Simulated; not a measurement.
# SiC (F-43m): Si_i (6-fold void), q = +4, part 2 of 2

How does the lattice of SiC (F-43m) respond to Si_i (6-fold void) at charge +4, and which states lie at the filling edge? The model is a cell of 54 host atoms with 1 Si put in.

Plane-wave PAW DFT, r2SCAN; relaxation and single points of a defect supercell at fixed charge in a uniform background.

So far. Step 2 (Relaxing the atoms, r2SCAN): Among the atoms that came to bonding distance: Si1–Si55 2.38 Å (from 2.83); C2–Si55 1.83 Å (from 2.83); Si7–Si55 2.38 Å (from 2.83).

### Step 3. Levels and charges at this geometry

Level of this step: plane-wave PAW DFT, r2SCAN; single point of a charged defect supercell on the structure relaxed with r2SCAN; PAW set soft_1.

This run also reports how far each state near the gap is spread.

Contents of qp4.point/input.yaml:

```yaml
crystal:
  checkpoint: "../qp4.relax.run"
  host: checkpoint
total_charge: 4
basis:
  ecutwfc: 500
  xc_grid: 2
hamiltonian:
  xc: r2scan
  pseudopotentials: { kind: paw, paw: { folder: soft_1 } }
kpoints:
  mp_grid: { grid: [2, 2, 2], shift: [0.5, 0.5, 0.5] }
scf:
  occupations: { method: fixed }
  max_iter: 80
output:
  forces: true
  eigenvalues: true
  charged_corrections:
    epsilon: 7.06
    static_epsilon: 10.43
    defect_position: [0.208333, 0.208333, 0.708333]
  eigenstates: { localisation: true }
  populations: true
checkpoint:
  read: "../qp4.relax.run"
  write: "../qp4.point.run"
  compress: false
  write_wavefunctions: false
  write_every: 100000
```

Launch:

```
dft run input.yaml --threads 4 --pin off --max-ram 7536MiB --backend cpu --events-out ev --progress --plain --runs-dir out
```

Numbers of over 12 decimals in the logs are rounded to 6 here.

What it wrote:

```text
[...]
crystal.checkpoint: the structure is that of <dir>, a `relax` run, at its step 9: its result, under r2scan at a charge of 4 e; 55 atoms read, 0 with a starting moment; crystal.structure_sha256 for this input is
[...]
Crystal: 55 atoms, lattice volume = 558.142 Å³
Basis set: ecut = 500 eV, 14163 PW (Γ), exchange–correlation on 144×144×144 points (8 copies of the dense FFT grid, shifted against one another)
Bands: 163, of which v1, the nominal top of the filled ones, is band 108 counted from 1 (107 counted from 0)
Symmetry: 1 space group operations
[...]
k-points: 4 of 8 (time reversal used)
[...]
SCF iter   1: F=—  HF=-24742.809381 eV  |F-HF|=—  |Δ(HF+E_count)|=         —  Δρ=5.24e-7  dr2=1.20e-9  dr2_τ=2.26e-11  ethr=1.77e-12  ⟨swp⟩=3.0  Hψ=1524  notcnv=0
[...]
SCF iter   2: F=-24742.809381 eV  HF=-24742.809381 eV  |F-HF|=3.17e-10  |Δ(HF+E_count)|=  5.02e-10  Δρ=3.21e-7  dr2=4.53e-10  dr2_τ=7.50e-12  ethr=1.00e-12  ⟨swp⟩=2.0  Hψ=1097  notcnv=0
SCF 1 converged in 2 iterations: F = -24742.809381 eV  dr2 = 4.53e-10
[...]
SCF converged after 2 iterations
Free energy (F): -24742.809381 eV
[...]
Internal energy: -24742.809381 eV  (E = F + TS)
E sigma→0 (E₀):  -24742.809381 eV
Fermi energy:    9.546957 eV
[...]
--- Forces (eV/Å), atoms counted from 1 ---
  atom   1  Si    -0.00742373    -0.00466328    -0.00467738
  atom   2  C     -0.00800980    -0.00755191     0.00643766
  [... 3 atoms left out ...]
  atom   6  C      0.00188950     0.00498842     0.00531984
  [... 4 atoms left out ...]
  atom  11  Si     0.00331600    -0.00146535    -0.00541165
  atom  12  C     -0.00777428     0.00037284    -0.00351733
  [... 10 atoms left out ...]
  atom  23  Si     0.00227633     0.00832797    -0.00221304
  atom  24  C      0.00433573    -0.00597188    -0.00430289
  [... 2 atoms left out ...]
  atom  27  Si    -0.00654317    -0.00809341     0.00821139
  atom  28  C      0.00114902     0.00105078    -0.00131196
  atom  29  Si     0.00252283     0.00272077    -0.00138447
  [... 25 atoms left out ...]
  atom  55  Si     0.00798593     0.01240865    -0.00612804
  max |Σ_I F_I| component: 7.62e-3 eV/Å
--- Charged-cell corrections in eV (Makov–Payne, q = +4.000 e, ε = 7.060 of the electrons, 10.430 with the ions) ---
[...]
E_corr1          = +5.723941  (monopole, q²α_M/2εL)
  F Makov-Payne    = n/a  (the rows are of the electrons' constant alone; dft place-levels tells what screens the charge)
[...]
--- Band table (eV) ---
[...]
[... further k-points left out ...]
--- Löwdin populations: 55 sites ---
  site symbol       q [e]
     0     Si      2.8581
     1      C      4.9075
  [... 3 atoms left out ...]
     5      C      4.9072
  [... 4 atoms left out ...]
    10     Si      2.8581
    11      C      4.9072
  [... 10 atoms left out ...]
    22     Si      2.8581
    23      C      4.9072
  [... 2 atoms left out ...]
    26     Si      2.8754
    27      C      4.9435
    28     Si      2.8594
  [... 25 atoms left out ...]
    54     Si      2.7355
  spilling = 0.010784 (of n_electrons = 216.000000)
```

Elapsed: 7.9 s, on 4 threads of Intel Xeon Gold 6455B (Sapphire Rapids), shared host; peak memory 2.4 GiB.

States next to the filling edge at the first k-point, on the run's own zero (eigenstates.tsv). The participation number counts the atoms that a state is spread over, of 55; bands count from 0.

```
spin  band  energy (eV)  occupation  participation  largest share on  share
both   102        8.843        2.00           35.3               C18   0.04
both   103        8.943        2.00           27.1               C52   0.10
both   104        8.999        2.00           36.8               C52   0.07
both   105        9.000        2.00           36.7               C52   0.07
both   106        9.547        2.00           30.9               C34   0.07
both   107        9.547        2.00           30.9               C50   0.08
both   108       12.094        0.00           31.1              Si55   0.08
both   109       12.216        0.00           42.9              Si55   0.05
both   110       12.216        0.00           42.9              Si55   0.05
both   111       12.742        0.00           35.0              Si55   0.08
both   112       13.037        0.00           42.9               Si3   0.05
```

Under r2SCAN at the first k-point of a 2×2×2 shifted mesh, the highest filled state is spread over 31 of 55 atoms, and the lowest empty one, 2.55 eV above it, is spread over 31 of 55 atoms.

Valence electrons by atom (Löwdin), nearest atoms first, with the excess over far atoms of the same element, which can also hold differences between inequivalent host sites (the log counts sites from 0):

```
atom  distance from the centre (Å)  electrons  excess
Si55                          0.92      2.735  -0.151
 C24                          1.75      4.907  -0.032
 C12                          1.75      4.907  -0.032
  C6                          1.76      4.907  -0.032
Si29                          1.99      2.859  -0.027
Si23                          1.99      2.858  -0.028
Si11                          1.99      2.858  -0.028
  C2                          2.75      4.907  -0.031
```

### Step 4. Results

- charge: +4
- total moment: none, the run has no spin polarisation
- energy gained in the first finished relaxation of this state as set up: 15.26 eV, from the start as set up
- largest displacement from the places given at the start: 0.93 Å
- neighbours of Si55: C 1.83, C 1.83, C 1.83, C 1.83, Si 2.38, Si 2.38, Si 2.38, Si 2.38, Si 2.38, Si 2.38 Å
- highest filled state at the first k-point: spread over 31 of 55 atoms
- lowest empty state at the first k-point: 2.55 eV above it, spread over 31 of 55 atoms

**Reading.** At charge +4 the cell relaxes by 15.26 eV from its start (a figure that depends in part on that start) in its first finished relaxation; after the last one (r2SCAN) atoms stand up to 0.93 Å from the places given at the start; at the first k-point the highest filled state is spread over 31 of 55 atoms and the lowest empty one lies 2.55 eV above it. The energy fell by 15.265 eV from the randomly displaced start; against the sites as typed, Si55 ends farthest off, by 0.93 Å, once the mean shift is taken out. Si55 ends 0.92 Å from where it was put, so the defect's name tells the start alone. Limits: r2SCAN makes the gap too small and tends to spread out bound carriers.

[Logs are printed without paths, hosts, clocks, repeated set-up lines and the standing remarks that a program may print on its own settings, such as how far it seeks lower states.]

[Hosts, paths, dates, database ids (printed as entryN), source tags and the programs' standing remarks are cut or masked in the printed files.]

[A defect's name tells the site on which it was built; relaxed atoms can leave that site.]

[For some hosts the program warned that the k-mesh of the response run may be too coarse for force constants and the static dielectric constant; such warnings are not shown here.]
